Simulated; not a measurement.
**The 1T-SnSe2 monolayer between two gates**

How does the 1T-SnSe2 monolayer take up charge from its gate?

Main program and level: unnamed code; plane-wave DFT, PBE-D3(BJ), built-in PAW.

### 1. Set-up

The cell holds 3 atoms: 2 Se and 1 Sn. Its edges and angles: a = 3.870 Å, b = 3.870 Å, c = 35.210 Å, α = 90.0°, β = 90.0°, γ = 120.0°. Vacuum lies along c.

As a file:

```cif
data_structure
_symmetry_space_group_name_H-M 'P 1'
_symmetry_Int_Tables_number 1
_cell_length_a 3.8700
_cell_length_b 3.8700
_cell_length_c 35.2105
_cell_angle_alpha 90.000
_cell_angle_beta 90.000
_cell_angle_gamma 120.000
_cell_volume 456.69
loop_
_atom_site_label
_atom_site_type_symbol
_atom_site_fract_x
_atom_site_fract_y
_atom_site_fract_z
_atom_site_occupancy
Se1 Se 0.66667 0.33333 0.47003 1
Sn2 Sn 0.00000 0.00000 0.50000 1
Se3 Se 0.33333 0.66667 0.52997 1
```

### 2. Relaxing the slab

The starting cell is a guess, so the in-plane lattice and the atoms are relaxed first, with the slab cut off from its images along the normal.

input.yaml

```yaml
crystal:
  lattice:
    - [3.87, 0.0, 0.0]
    - [-1.935, 3.3515183126, 0.0]
    - [0.0, 0.0, 35.2104890424]
  atoms:
    - { symbol: Se, position: [0.6666666667, 0.3333333333, 0.4700303929] }
    - { symbol: Sn, position: [0.0, 0.0, 0.5] }
    - { symbol: Se, position: [0.3333333333, 0.6666666667, 0.5299696071] }
  periodic: [true, true, false]
kpoints:
  mp_grid: { grid: [12, 12, 1] }
hamiltonian:
  xc: pbe
  dispersion: d3bj
scf:
  occupations: { method: fermi_dirac, width: 0.05 }
  convergence: { dr2_threshold: 1.0e-09 }
relax:
  f_tol: 0.004
  max_steps: 90
  cell: {}
output:
  write_potential: true
  write_density: true
  volumetric_format: npy
```

Command:

```
$ dft run input.yaml --threads 4 --pin off --max-ram 16384MiB --backend cpu --events-out ev --progress --plain --runs-dir out
```

Numbers of over 12 decimals in the logs are rounded to 6 here.

Log:

```text
Warning: relax.cell: scf.convergence.dr2_threshold = 1e-9 eV is looser than the 2.04549250463e-10 eV advised for a relaxation that steers and ends on the stress (1e-10 eV for each atom of the cell: 3, times the square of relax.cell.stress_2d_tol = 0.05 N/m over 12.1 Å (the atoms' height at the walk's start and 5 Å past either face), 4.129e-2 GPa, over a crystal's default 0.05). What an SCF threshold leaves in a stress goes as its square root, and in the free energy as the threshold itself, and one threshold admits the most on a small cell: [figures from the program's tests cut] Set scf.convergence.dr2_threshold to 2.04549250463e-10 eV or tighter. [rest of the remark cut]
Engine: dft, aarch64-unknown-linux-gnu
Pseudopotentials: kind: paw
Pseudopotential: Se, paw, valence charge 16, recommended cutoff 420 eV (normal), Se.paw
Pseudopotential: Sn, paw, valence charge 14, recommended cutoff 420 eV (normal), Sn.paw
Functional definition: PBE
  parameter kappa = 0.804
  parameter beta = 0.066725
  exchange = pbe_x(kappa = kappa, mu = beta*pi^2/3)
  correlation = pbe_c(beta = beta)
Crystal: 3 atoms, lattice volume = 456.693 Å³
Basis set: ecut = 420 eV, 8985 PW (Γ), exchange–correlation on 54×54×480 points (8 copies of the dense FFT grid, shifted against one another)
Bands: 28, of which v1, the nominal top of the filled ones, is band 23 counted from 1 (22 counted from 0)
Symmetry: 12 space group operations
Space group: P-3m1 (ITA 164), of the structure as read, at distance tolerance 7.7e-5 Å
k-points: 19 of 144
Non-local potential: Se, projectors of the file, l = 0: 2, l = 1: 2, l = 2: 3, l = 3: 1
Non-local potential: Sn, projectors of the file, l = 0: 2, l = 1: 2, l = 2: 2, l = 3: 2
PAW form: soft (Blöchl's): semilocal exchange-correlation on the pseudo side does not see the compensation charge
PAW one-centre angular grid: Se, 590 points (default); XC on 64 Gauss nodes
PAW one-centre angular grid: Sn, 590 points (default); XC on 64 Gauss nodes
Initial density: superposition of atomic densities (neutral atoms: chi_scale 0, normalization atom), corrected by the library's trained network
Initial wavefunctions: pseudopotential atomic-orbital guess
Functional: x = pbe(κ = 0.804, μ = 0.219515), c = pbe(β = 0.066725)
SCF iter   1: F=—  HF=-16961.331992 eV  |F-HF|=—  |Δ(HF+E_count)|=         —  Δρ=1.57e-3  dr2=2.12e-2  ethr=1.77e-3  ⟨swp⟩=16.6  Hψ=4083  notcnv=0
preconditioner: auto → Resta (q_TF=auto, 1.861 Å⁻¹)  ε∞=1.4  [insulator: Δε(μ)=0.684 eV  Ē_g=10.907 eV  σ=0.050 eV  W_gap=1.00  n_scr=20 (ndim 8)  ℏωp=7.0 eV  f_vac=0.827  D(μ)=0.00/eV (n_scr^D=0)  ε∞_Penn≈1.4  vacuum switching on, ρ_ref=8.6e-3 e/Å³]
SCF iter   2: F=—  HF=-16961.325277 eV  |F-HF|=—  |Δ(HF+E_count)|=   6.71e-3  Δρ=4.69e-4  dr2=9.08e-4  ethr=4.61e-5  ⟨swp⟩=4.2  Hψ=1426  notcnv=0  defer=16
SCF iter   3: F=—  HF=-16961.325564 eV  |F-HF|=—  |Δ(HF+E_count)|=   2.87e-4  Δρ=2.20e-4  dr2=1.38e-4  ethr=1.97e-6  ⟨swp⟩=3.4  Hψ=1124  notcnv=0  defer=16
SCF iter   4: F=—  HF=-16961.325731 eV  |F-HF|=—  |Δ(HF+E_count)|=   1.67e-4  Δρ=4.73e-5  dr2=9.55e-6  ethr=3.00e-7  ⟨swp⟩=3.4  Hψ=1031  notcnv=0  defer=16
SCF iter   5: F=—  HF=-16961.325734 eV  |F-HF|=—  |Δ(HF+E_count)|=   2.95e-6  Δρ=9.91e-6  dr2=3.81e-7  ethr=2.08e-8  ⟨swp⟩=3.5  Hψ=1111  notcnv=0  defer=16
SCF iter   6: F=—  HF=-16961.325759 eV  |F-HF|=—  |Δ(HF+E_count)|=   2.51e-5  Δρ=2.67e-6  dr2=2.00e-8  ethr=8.28e-10  ⟨swp⟩=3.1  Hψ=1043  notcnv=0  defer=16
SCF iter   7: F=-16961.325759 eV  HF=-16961.325759 eV  |F-HF|=6.11e-9  |Δ(HF+E_count)|=   4.30e-8  Δρ=3.65e-7  dr2=5.54e-10  ethr=2.17e-12  ⟨swp⟩=11.0  Hψ=4586  notcnv=0
SCF 1 converged in 7 iterations: F = -16961.325759 eV  dr2 = 5.54e-10
  greatest PAW one-centre occupation: 1.000 electrons in one spin orbital (limit 2), on the Se atom at site 2 (counted from 0), in its partial waves of l = 2
relax step   1: F+E_penalty+E_count = -16961.32575913 eV  Δ(F+E_penalty+E_count) = +0.000e0 eV  max|allowed force component| = 5.210e0 eV/Å  Δτ_max = 0.0000 Å  P = +17.963 N/m  Ω = 456.693 Å³  fix = [c, alpha, beta]  reactions: c +0.000 N/m  (7 SCF iters, accepted)
Crystal: 3 atoms, lattice volume = 464.542 Å³
Basis set: ecut = 420 eV, 9189 PW (Γ), exchange–correlation on 54×54×480 points (8 copies of the dense FFT grid, shifted against one another)
Initial density: handed on by an earlier stage of this run
Initial wavefunctions: those handed on with the density
iter 1 solved again at ethr=1.63e-4 eV; its pass at ethr=3.10e-3 eV (dr2=7.48e-2 eV) is discarded
SCF iter   1: F=—  HF=-16963.125519 eV  |F-HF|=—  |Δ(HF+E_count)|=         —  Δρ=3.83e-3  dr2=7.34e-2  ethr=1.63e-4  ⟨swp⟩=2.4  Hψ=4024  notcnv=0
preconditioner: auto → Resta (q_TF=auto, 1.856 Å⁻¹)  ε∞=1.4  [insulator: Δε(μ)=1.163 eV  Ē_g=10.338 eV  σ=0.050 eV  W_gap=1.00  n_scr=20 (ndim 8)  ℏωp=6.9 eV  f_vac=0.820  D(μ)=0.00/eV (n_scr^D=0)  ε∞_Penn≈1.4  vacuum switching on, ρ_ref=7.8e-3 e/Å³]
SCF iter   2: F=—  HF=-16963.107788 eV  |F-HF|=—  |Δ(HF+E_count)|=   1.77e-2  Δρ=1.76e-3  dr2=7.79e-3  ethr=1.60e-4  ⟨swp⟩=3.5  Hψ=900  notcnv=0
SCF iter   3: F=—  HF=-16963.106723 eV  |F-HF|=—  |Δ(HF+E_count)|=   1.06e-3  Δρ=7.72e-4  dr2=1.76e-3  ethr=1.69e-5  ⟨swp⟩=3.8  Hψ=1237  notcnv=0
SCF iter   4: F=—  HF=-16963.106913 eV  |F-HF|=—  |Δ(HF+E_count)|=   1.90e-4  Δρ=1.13e-4  dr2=5.20e-5  ethr=3.83e-6  ⟨swp⟩=3.2  Hψ=971  notcnv=0
SCF iter   5: F=—  HF=-16963.106948 eV  |F-HF|=—  |Δ(HF+E_count)|=   3.51e-5  Δρ=4.06e-5  dr2=6.06e-6  ethr=1.13e-7  ⟨swp⟩=3.2  Hψ=1149  notcnv=0
SCF iter   6: F=—  HF=-16963.106947 eV  |F-HF|=—  |Δ(HF+E_count)|=   1.00e-6  Δρ=7.13e-6  dr2=1.21e-7  ethr=1.32e-8  ⟨swp⟩=3.0  Hψ=1134  notcnv=0
SCF iter   7: F=—  HF=-16963.106969 eV  |F-HF|=—  |Δ(HF+E_count)|=   2.24e-5  Δρ=1.88e-6  dr2=1.86e-8  ethr=2.64e-10  ⟨swp⟩=4.6  Hψ=1457  notcnv=0
SCF iter   8: F=—  HF=-16963.106969 eV  |F-HF|=—  |Δ(HF+E_count)|=   3.81e-9  Δρ=4.78e-7  dr2=1.07e-9  ethr=4.05e-11  ⟨swp⟩=2.2  Hψ=810  notcnv=0
SCF iter   9: F=-16963.106969 eV  HF=-16963.106969 eV  |F-HF|=6.55e-11  |Δ(HF+E_count)|=  7.49e-10  Δρ=9.40e-8  dr2=3.61e-11  ethr=2.17e-12  ⟨swp⟩=12.7  Hψ=3909  notcnv=0
SCF 2 converged in 9 iterations: F = -16963.106969 eV  dr2 = 3.61e-11
relax step   2: F+E_penalty+E_count = -16963.10696929 eV  Δ(F+E_penalty+E_count) = -1.781e0 eV  max|allowed force component| = 3.093e0 eV/Å  Δτ_max = 0.1950 Å  P = +6.887 N/m  Ω = 464.542 Å³  energy of the carried Pulay correction = -5.256e-4 eV  fix = [c, alpha, beta]  reactions: c +0.000 N/m  (9 SCF iters, accepted)
Crystal: 3 atoms, lattice volume = 462.517 Å³
[...]
SCF iter   3: F=—  HF=-16963.948616 eV  |F-HF|=—  |Δ(HF+E_count)|=   9.45e-4  Δρ=4.87e-4  dr2=2.31e-3  ethr=1.84e-5  ⟨swp⟩=4.0  Hψ=1254  notcnv=0
SCF iter   4: F=—  HF=-16963.948259 eV  |F-HF|=—  |Δ(HF+E_count)|=   3.56e-4  Δρ=1.26e-4  dr2=6.40e-5  ethr=5.02e-6  ⟨swp⟩=2.9  Hψ=748  notcnv=0
SCF iter   5: F=—  HF=-16963.948257 eV  |F-HF|=—  |Δ(HF+E_count)|=   2.65e-6  Δρ=4.38e-5  dr2=9.41e-6  ethr=1.39e-7  ⟨swp⟩=3.3  Hψ=1137  notcnv=0
SCF iter   6: F=—  HF=-16963.948258 eV  |F-HF|=—  |Δ(HF+E_count)|=   1.52e-6  Δρ=9.40e-6  dr2=2.45e-7  ethr=2.04e-8  ⟨swp⟩=3.0  Hψ=1048  notcnv=0
SCF iter   7: F=—  HF=-16963.948279 eV  |F-HF|=—  |Δ(HF+E_count)|=   2.10e-5  Δρ=1.59e-6  dr2=1.85e-8  ethr=5.34e-10  ⟨swp⟩=3.6  Hψ=1239  notcnv=0
SCF iter   8: F=—  HF=-16963.948279 eV  |F-HF|=—  |Δ(HF+E_count)|=   1.59e-9  Δρ=4.25e-7  dr2=1.20e-9  ethr=4.01e-11  ⟨swp⟩=3.3  Hψ=893  notcnv=0
SCF iter   9: F=-16963.948279 eV  HF=-16963.948279 eV  |F-HF|=3.27e-11  |Δ(HF+E_count)|=  5.35e-10  Δρ=5.66e-8  dr2=1.67e-11  ethr=2.17e-12  ⟨swp⟩=10.6  Hψ=3446  notcnv=0
SCF 3 converged in 9 iterations: F = -16963.948279 eV  dr2 = 1.67e-11
relax step   3: F+E_penalty+E_count = -16963.94827909 eV  Δ(F+E_penalty+E_count) = -8.413e-1 eV  max|allowed force component| = 1.267e0 eV/Å  Δτ_max = 0.1947 Å  P = +1.131 N/m  Ω = 462.517 Å³  energy of the carried Pulay correction = -3.909e-4 eV  fix = [c, alpha, beta]  reactions: c +0.000 N/m  (9 SCF iters, accepted)
[...]
relax step   4: F+E_penalty+E_count = -16964.10408585 eV  Δ(F+E_penalty+E_count) = -1.558e-1 eV  max|allowed force component| = 4.843e-1 eV/Å  Δτ_max = 0.2000 Å  P = -1.274 N/m  Ω = 453.122 Å³  energy of the carried Pulay correction = +2.422e-4 eV  fix = [c, alpha, beta]  reactions: c -0.000 N/m  (9 SCF iters, accepted)
[...]
relax step   5: F+E_penalty+E_count = -16964.13193398 eV  Δ(F+E_penalty+E_count) = -2.785e-2 eV  max|allowed force component| = 4.293e-2 eV/Å  Δτ_max = 0.0475 Å  P = -0.533 N/m  Ω = 451.640 Å³  energy of the carried Pulay correction = +3.432e-4 eV  fix = [c, alpha, beta]  reactions: c -0.000 N/m  (7 SCF iters, accepted)
[...]
relax step   6: F+E_penalty+E_count = -16964.13417078 eV  Δ(F+E_penalty+E_count) = -2.237e-3 eV  max|allowed force component| = 1.150e-2 eV/Å  Δτ_max = 0.0016 Å  P = -0.193 N/m  Ω = 448.580 Å³  energy of the carried Pulay correction = +5.529e-4 eV  fix = [c, alpha, beta]  reactions: c -0.000 N/m  (6 SCF iters, accepted)
[...]
relax step   7: F+E_penalty+E_count = -16964.13479940 eV  Δ(F+E_penalty+E_count) = -6.286e-4 eV  max|allowed force component| = 5.982e-3 eV/Å  Δτ_max = 0.0038 Å  P = +0.001 N/m  Ω = 446.235 Å³  energy of the carried Pulay correction = +7.146e-4 eV  fix = [c, alpha, beta]  reactions: c +0.000 N/m  (6 SCF iters, accepted)
[...]
relax step   8: F+E_penalty+E_count = -16964.13480927 eV  Δ(F+E_penalty+E_count) = -9.868e-6 eV  max|allowed force component| = 1.489e-4 eV/Å  Δτ_max = 0.0007 Å  P = -0.001 N/m  Ω = 446.156 Å³  energy of the carried Pulay correction = +7.201e-4 eV  fix = [c, alpha, beta]  reactions: c -0.000 N/m  (5 SCF iters, accepted)
Initial wavefunctions: pseudopotential atomic-orbital guess (no wavefunctions were taken with the density)
iter 1 solved again at ethr=1.50e-6 eV; its pass at ethr=3.10e-3 eV (dr2=6.92e-4 eV) is discarded
SCF iter   1: F=—  HF=-16964.134448 eV  |F-HF|=—  |Δ(HF+E_count)|=         —  Δρ=8.99e-6  dr2=8.24e-8  ethr=1.50e-6  ⟨swp⟩=4.4  Hψ=5289  notcnv=0
eigensolver tolerance schedule: the retry pair's looser diagonalisation over-reported the residual by 8396.90 of it (diagonalisation noise at an unbounded share of the residual, at the tolerance the schedule requests for it); recorded, not acted on — ethr = c·dr2/N_el stays at c = 1.0e-1
SCF iter   2: F=—  HF=-16964.134438 eV  |F-HF|=—  |Δ(HF+E_count)|=   9.92e-6  Δρ=5.02e-6  dr2=5.93e-8  ethr=1.79e-10  ⟨swp⟩=5.4  Hψ=1819  notcnv=0
SCF iter   3: F=—  HF=-16964.134438 eV  |F-HF|=—  |Δ(HF+E_count)|=   2.60e-8  Δρ=2.30e-6  dr2=2.09e-8  ethr=1.29e-10  ⟨swp⟩=2.2  Hψ=790  notcnv=0
SCF iter   4: F=—  HF=-16964.134438 eV  |F-HF|=—  |Δ(HF+E_count)|=   6.43e-9  Δρ=7.00e-7  dr2=1.12e-9  ethr=4.54e-11  ⟨swp⟩=2.9  Hψ=742  notcnv=0
SCF iter   5: F=-16964.134438 eV  HF=-16964.134438 eV  |F-HF|=1.82e-11  |Δ(HF+E_count)|=  9.31e-10  Δρ=1.23e-7  dr2=4.12e-11  ethr=2.17e-12  ⟨swp⟩=16.6  Hψ=4211  notcnv=0
SCF 9 converged in 5 iterations: F = -16964.134438 eV  dr2 = 4.12e-11
relax step   9: F+E_penalty+E_count = -16964.13443849 eV  Δ(F+E_penalty+E_count) = +3.708e-4 eV  max|allowed force component| = 3.909e-4 eV/Å  Δτ_max = 0.0000 Å  P = -0.019 N/m  Ω = 446.156 Å³  fix = [c, alpha, beta]  reactions: c -0.000 N/m  stress off target by 1.92e-2 N/m on what of the cell is left free  SCF on the basis re-selected at this cell (its energy is not comparable with the rows above)  (5 SCF iters)
basis re-selected at this cell: Δ(F+E_penalty+E_count) = +3.708e-4 eV, ΔP = -0.019 N/m vs the last step (what re-selecting the basis moved, of the pressure what is left beyond the Pulay correction that the steps carried, after the strain that the cell walked since its last selection, with what the two solves' SCF thresholds leave and, on support functions, any second-order correction that the steps lacked; it is no m [...]
SCF converged after 5 iterations
Free energy (F): -16964.134438 eV
Harris-Foulkes:  -16964.134438 eV  (|F-HF|=1.82e-11)
Internal energy: -16964.134403 eV  (E = F + TS)
E sigma→0 (E₀):  -16964.134421 eV
Entropy (-TS):   -0.000035 eV (-0.012 meV/atom)
Fermi energy:    -5.550778 eV
--- Per-component energies (eV) ---
  E_band       = -1498.945674
  E_kinetic    = 423.823786
  E_local      = -114115.279233  (includes V_loc(G=0)·N_el)
  E_nonlocal   = -1222.406391
  E_hartree    = 56815.207094
  E_xc         = -589.167802
  E_vxc        = -290.403608  (∫ρ·V_xc dr)
  E_paw        = -7963.857359  (= ΣΔE_a)
  E_vpaw       = 74.906780  (= ΣTr[D̂ρ^β])
  E_aug_tail   = -0.001214  (compensation charges beyond the density's cutoff)
  E_ewald      = 49688.303653
  E_disp       = -0.756938  (pairwise vdW)
  E_smearing   = -0.000035  (= −TS)
  E_closure    = 0.000000  (closes the sum)
  Σ components = -16964.134438   (vs F -16964.134438, Δ=0.00e0)
--- Forces (eV/Å), atoms counted from 1 ---
  atom   1  Se     0.00000000    -0.00000000    -0.00039094
  atom   2  Sn    -0.00000000     0.00000000     0.00000000
  atom   3  Se    -0.00000000     0.00000000     0.00039094
  max |Σ_I F_I| component: 9.25e-18 eV/Å
--- 2D stress c σ (N/m, compression-positive) ---
       -0.019161      -0.000000       0.000000
       -0.000000      -0.019161       0.000000
        0.000000       0.000000      -0.000000
  P = ½ c Tr σ = -0.0192 N/m
--- Band table (eV; the first three rows and the last of 19) ---
  k-point 0: bands = [... 19 lower, -6.4231, -6.4231, -6.0366, -6.0366, -4.3683, -2.8431, -1.3368, -1.3368, ... 1 higher]
  k-point 1: bands = [... 19 lower, -7.0457, -6.6554, -6.4054, -5.9738, -3.9856, -2.4008, -1.5090, -1.1755, ... 1 higher]
  k-point 2: bands = [... 19 lower, -7.2304, -7.0808, -6.9459, -5.9774, -3.7241, -2.1026, -1.0258, -0.8002, ... 1 higher]
  k-point 18: bands = [... 19 lower, -9.6070, -9.2415, -6.8508, -6.8508, -4.1804, -0.7583, -0.7583, 0.6143, ... 1 higher]
  the weakly bound empty levels are not read free of the cell's end (no_gap_told)
--- Relaxed structure (8 steps of the walk, 8 accepted, 1 SCFs on fresh bases) ---
  F+E_penalty+E_count = -16964.13443849 eV   max|allowed force component| = 3.909e-4 eV/Å   (the final SCF, on the basis selected at the relaxed cell)
  cell:  # Å, volume = 446.1555 Å³
    - [3.825091, 0, 0]
    - [-1.912546, 3.312626, 0]
    - [0, 0, 35.2104890424]
  atoms:
    - { symbol: Se, position: [0.666667, 0.333333, 0.454550] }
    - { symbol: Sn, position: [0, 0, 0.500000] }
    - { symbol: Se, position: [0.333333, 0.666667, 0.545450] }
```

Wall time 34 s (4 threads of Arm Neoverse V1, shared host); peak memory 0.85 GiB.

Step by step:

| step | energy less that of the first step (eV) | largest force component (eV/Å) | volume (Å³) |
| --- | --- | --- | --- |
| 1 | 0.0000 | 5.2102 | 456.69 |
| 2 | -1.7812 | 3.0933 | 464.54 |
| 3 | -2.6225 | 1.2672 | 462.52 |
| 4 | -2.7783 | 0.4843 | 453.12 |
| 5 | -2.8062 | 0.0429 | 451.64 |
| 6 | -2.8084 | 0.0115 | 448.58 |
| 7 | -2.8090 | 0.0060 | 446.24 |
| 8 | -2.8090 | 0.0001 | 446.16 |
| 9* | -2.8087 | 0.0004 | 446.16 |

Relaxation steps marked * repeat the geometry before them on a plane-wave basis chosen anew for their cell, so energy and pressure can jump there.

Forces are held to the 12 operations that the run works with; a distortion that breaks them can't arise in this run.

| cell as run | before | after | change |
| --- | --- | --- | --- |
| a (Å) | 3.870 | 3.825 | -1.2 % |
| b (Å) | 3.870 | 3.825 | -1.2 % |

The atoms that moved most (Å, along periodic axes as changes of fractional coordinates times the final cell, across vacuum about the mean position):

| atom | dx | dy | dz | length |
| --- | --- | --- | --- | --- |
| Se1 | 0.000 | 0.000 | -0.545 | 0.545 |
| Se3 | 0.000 | 0.000 | 0.545 | 0.545 |

The relaxed structure:

```xyz
3
Lattice="3.8251 0.0000 0.0000 -1.9125 3.3126 0.0000 0.0000 0.0000 35.2105" Properties=species:S:1:pos:R:3
Se    1.9125    1.1042   16.0049
Sn    0.0000    0.0000   17.6052
Se    0.0000    2.2084   19.2056
```

The lattice constant a goes from 3.870 to 3.825 Å.

(Part 1 of 3 ends here.)

[Logs are printed without paths, hosts, clocks, repeated set-up lines and the standing remarks that a program may print on its own settings, such as how far it seeks lower states.]

[Hosts, paths, dates, database ids (printed as entryN), source tags and the programs' standing remarks are cut or masked in the printed files.]

[Maps of the electrostatic potential energy from the program leave out the sawtooth potential of an applied field or a dipole correction, so their vacuum need not be flat; planar profiles and work functions include it.]
